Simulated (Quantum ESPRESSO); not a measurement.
# CH3 on Mg(0001), ontop start, 2x2 cell: work function, bands and core levels, part 3 of 9

What would XPS and UPS show for CH3 on Mg(0001), ontop start, 2x2 cell?

Quantum ESPRESSO 7.5; DFT, PBE, plane waves, ultrasoft GBRV pseudopotentials, scalar-relativistic.

So far, work function, upper face (eV): step 3 (the clean face: planar potential) 3.76.

## (5) Relaxing the atoms

System of this step: Mg16H3C. The cell holds 20 atoms: 3 H, 1 C and 16 Mg. Its edges and angles: a = 6.380 Å, b = 6.380 Å, c = 25.195 Å, α = 90.0°, β = 90.0°, γ = 60.0°. It derives from Mg. How the cell was made: adsorbate; added: CH3; site: ontop; coverage 0.25 monolayer; cell: 2x2; on one face. Regions: ad, 4 atoms (3 H and 1 C); L1, 4 atoms (4 Mg); L2, 4 atoms (4 Mg); L3, 4 atoms (4 Mg); rest, 4 atoms (4 Mg). Vacuum lies along c.

Levels and vacuum steps follow bond lengths, so the atoms are relaxed first. 8 atoms are held to stand for the bulk. A dipole correction cancels the field between unlike faces.

File relax.in:

```
&control
  calculation = 'relax'
  prefix = 'pes'
  outdir = './tmp'
  pseudo_dir = './pp'
  tprnfor = .true.
  nstep = 45
  forc_conv_thr = 0.00117
  tefield = .true.
  dipfield = .true.
/
&system
  ibrav = 0
  nat = 20
  ntyp = 3
  ecutwfc = 40.0
  ecutrho = 200.0
  occupations = 'smearing'
  nbnd = 100
  smearing = 'fd'
  degauss = 0.00367
  edir = 3
  emaxpos = 0.98
  eopreg = 0.04
  eamp = 0.0
/
&electrons
  conv_thr = 1.2e-07
  mixing_beta = 0.3
  electron_maxstep = 120
  mixing_mode = 'local-TF'
/
&ions
/
ATOMIC_SPECIES
H 1.0080 h_pbe_v1.4.uspp.F.UPF
C 12.0110 c_pbe_v1.2.uspp.F.UPF
Mg 24.3050 mg_pbe_v1.4.uspp.F.UPF
CELL_PARAMETERS angstrom
 6.380000000 0.000000000 0.000000000
 3.190000000 5.525242076 0.000000000
 0.000000000 0.000000000 25.195000000
ATOMIC_POSITIONS crystal
H 0.161986398 0.000000000 0.702321889
H 0.842373591 0.161078915 0.702321889
H 0.002883779 0.838921085 0.702321889
C 0.000234105 0.000000000 0.688033340
Mg 0.000000000 0.000000000 0.606667990
Mg 0.500000000 0.000000000 0.606667990
Mg 0.000000000 0.500000000 0.606667990
Mg 0.500000000 0.500000000 0.606667990
Mg 0.833333333 0.333333333 0.503671363
Mg 0.333333333 0.333333333 0.503671363
Mg 0.833333333 0.833333333 0.503671363
Mg 0.333333333 0.833333333 0.503671363
Mg 0.000000000 0.000000000 0.400674737 0 0 0
Mg 0.500000000 0.000000000 0.400674737 0 0 0
Mg 0.000000000 0.500000000 0.400674737 0 0 0
Mg 0.500000000 0.500000000 0.400674737 0 0 0
Mg 0.833333333 0.333333333 0.297678111 0 0 0
Mg 0.333333333 0.333333333 0.297678111 0 0 0
Mg 0.833333333 0.833333333 0.297678111 0 0 0
Mg 0.333333333 0.833333333 0.297678111 0 0 0
K_POINTS automatic
6 6 1 0 0 0
```

Started as:

```
> OMP_NUM_THREADS=1 mpirun -n 4 pw.x -nk 4 -in relax.in > relax.out
```

Output:

```text
[banner, memory and clock lines left out]
Program PWSCF v.7.5 starts

          URL

     Presently no symmetry can be used with electric field

     G-vector sticks info

     bravais-lattice index     =            0
     lattice parameter (alat)  =      12.0565  a.u.
     unit-cell volume          =    5993.5337 (a.u.)^3
     number of atoms/cell      =           20
     number of atomic types    =            3
     number of electrons       =       167.00
     number of Kohn-Sham states=          100
     kinetic-energy cutoff     =      40.0000  Ry
     charge density cutoff     =     200.0000  Ry
     scf convergence threshold =      1.2E-07
     mixing beta               =       0.3000
     number of iterations used =            8  local-TF  mixing
     energy convergence thresh.=      1.0E-04
     force convergence thresh. =      1.2E-03
     Exchange-correlation=  SLA  PW   PBX  PBC
                           (   1   4   3   4   0   0   0)
     nstep                     =           45

     celldm(1)=  12.056453  celldm(2)=   0.000000  celldm(3)=   0.000000
     celldm(4)=   0.000000  celldm(5)=   0.000000  celldm(6)=   0.000000

     crystal axes: (cart. coord. in units of alat)
               a(1) = (   1.000000   0.000000   0.000000 )
               a(2) = (   0.500000   0.866025   0.000000 )
               a(3) = (   0.000000   0.000000   3.949060 )

     reciprocal axes: (cart. coord. in units 2 pi/alat)
               b(1) = (  1.000000 -0.577350  0.000000 )
               b(2) = (  0.000000  1.154701  0.000000 )
               b(3) = (  0.000000  0.000000  0.253225 )

     PseudoPot. # 1 for H  read from file:
     ./pp/h_pbe_v1.4.uspp.F.UPF
     Pseudo is Ultrasoft, Zval =  1.0
     Generated by new atomic code, or converted to UPF format
     Using radial grid of  615 points,  2 beta functions with:
                l(1) =   0
                l(2) =   0
     Q(r) pseudized with  8 coefficients,  rinner =    0.700

     PseudoPot. # 2 for C  read from file:
     ./pp/c_pbe_v1.2.uspp.F.UPF
     Pseudo is Ultrasoft + core correction, Zval =  4.0
     Generated by new atomic code, or converted to UPF format
     Using radial grid of  721 points,  4 beta functions with:
                l(1) =   0
[...]
Q(r) pseudized with  8 coefficients,  rinner =    1.100   1.100   1.100

     PseudoPot. # 3 for Mg read from file:
     ./pp/mg_pbe_v1.4.uspp.F.UPF
     Pseudo is Ultrasoft, Zval = 10.0
     Generated by new atomic code, or converted to UPF format
     Using radial grid of  821 points,  7 beta functions with:
[...]
l(6) =   2
                l(7) =   2
     Q(r) pseudized with  8 coefficients,  rinner =    1.200   1.200   1.200
[...]
Total force =     0.039918     Total SCF correction =     0.001177
     Energy error            =      2.9E-03 Ry
     Gradient error          =      2.7E-02 Ry/Bohr

     number of scf cycles    =   2
     number of bfgs steps    =   1

     energy             old  =   -2019.9754099887 Ry
     energy             new  =   -2019.9783583050 Ry

     CASE: energy            _new < energy            _old

     new trust radius        =       0.0708772884 bohr
     new conv_thr            =       0.0000000279 Ry

ATOMIC_POSITIONS (crystal)
[...]
Mg               0.8335134211        0.8334922693        0.5036540751
Mg               0.3330013372        0.8335095884        0.5036554605
[...]
Mg               0.8333333330        0.8333333330        0.2976781110    0   0   0
Mg               0.3333333330        0.8333333330        0.2976781110    0   0   0

     XML data file
     NEW-OLD atomic charge density approx. for the potential

[...]
per-process dynamical memory:   515.6 Mb

     Self-consistent Calculation

[...]
End of self-consistent calculation

[...]
k =-0.5000 0.2887 0.0000 ( 25634 PWs)   bands (ev):

[...]
k =-0.5000 0.4811 0.0000 ( 25619 PWs)   bands (ev):

[...]
-42.6238 -42.6227 -42.6219 -42.6186 -42.6156 -42.
[... cut ...]
[...]
total energy              =   -2019.98119731 Ry
     estimated scf accuracy    <       0.00000008 Ry

     iteration # 11     ecut=    40.00 Ry     beta= 0.30
     Davidson diagonalization with overlap
     ethr =  2.68E-11,  avg # of iterations =  3.0

     negative rho (up, down):  2.952E-04 0.000E+00

     Adding external electric field

     Computed dipole along edir(3) :
        Dipole               -0.1821 Ry au,         -0.4628 Debye
        Dipole field         -0.0004 Ry au,

        Potential amp.        0.0349 Ry
        Total length         45.7072 bohr

     total energy              =   -2019.98119731 Ry
     estimated scf accuracy    <       0.00000001 Ry

     iteration # 12     ecut=    40.00 Ry     beta= 0.30
     Davidson diagonalization with overlap
     ethr =  6.65E-12,  avg # of iterations =  2.0

     negative rho (up, down):  3.004E-04 0.000E+00

     Adding external electric field

     Computed dipole along edir(3) :
        Dipole               -0.1821 Ry au,         -0.4629 Debye
        Dipole field         -0.0004 Ry au,

        Potential amp.        0.0349 Ry
        Total length         45.7072 bohr

     End of self-consistent calculation

[...]
k = 0.1667-0.2887 0.0000 ( 25568 PWs)   bands (ev):

[...]
k = 0.3333-0.1925 0.0000 ( 25619 PWs)   bands (ev):

[...]
3.0670   3.2676   3.2730   3.5363

          k = 0.3333 0.0000 0.0000 ( 25568 PWs)   bands (ev):

[...]
2.9901   3.1692   3.4150   3.7533

          k = 0.3333 0.1925 0.0000 ( 25619 PWs)   bands (ev):

[...]
-42.9148 -42.9110 -42.8902 -42.8889 -42.8841 -42.8831 -42.8821 -42.8626
   -42.8559 -42.8533 -42.8491 -42.8488 -42.8446 -42.6830 -42.6703 -42.6697
   -42.6261 -42.
[key lines of the parts left out:]
the Fermi energy is     0.1124 ev
convergence has been achieved in   9 iterations
```

Run time: 52 min. Hardware: 4 MPI ranks of Arm Neoverse V1, shared host.

The run was cut off at its time limit.

[end of part 3 of 9]

[Logs are printed without paths, hosts, clocks, repeated set-up lines and the standing remarks that a program may print on its own settings, such as how far it seeks lower states.]

[Hosts, paths, dates, database ids (printed as entryN), source tags and the programs' standing remarks are cut or masked in the printed files.]

[Maps of the electrostatic potential energy from the unnamed code leave out the sawtooth potential of an applied field or a dipole correction, so their vacuum need not be flat; work functions include it.]
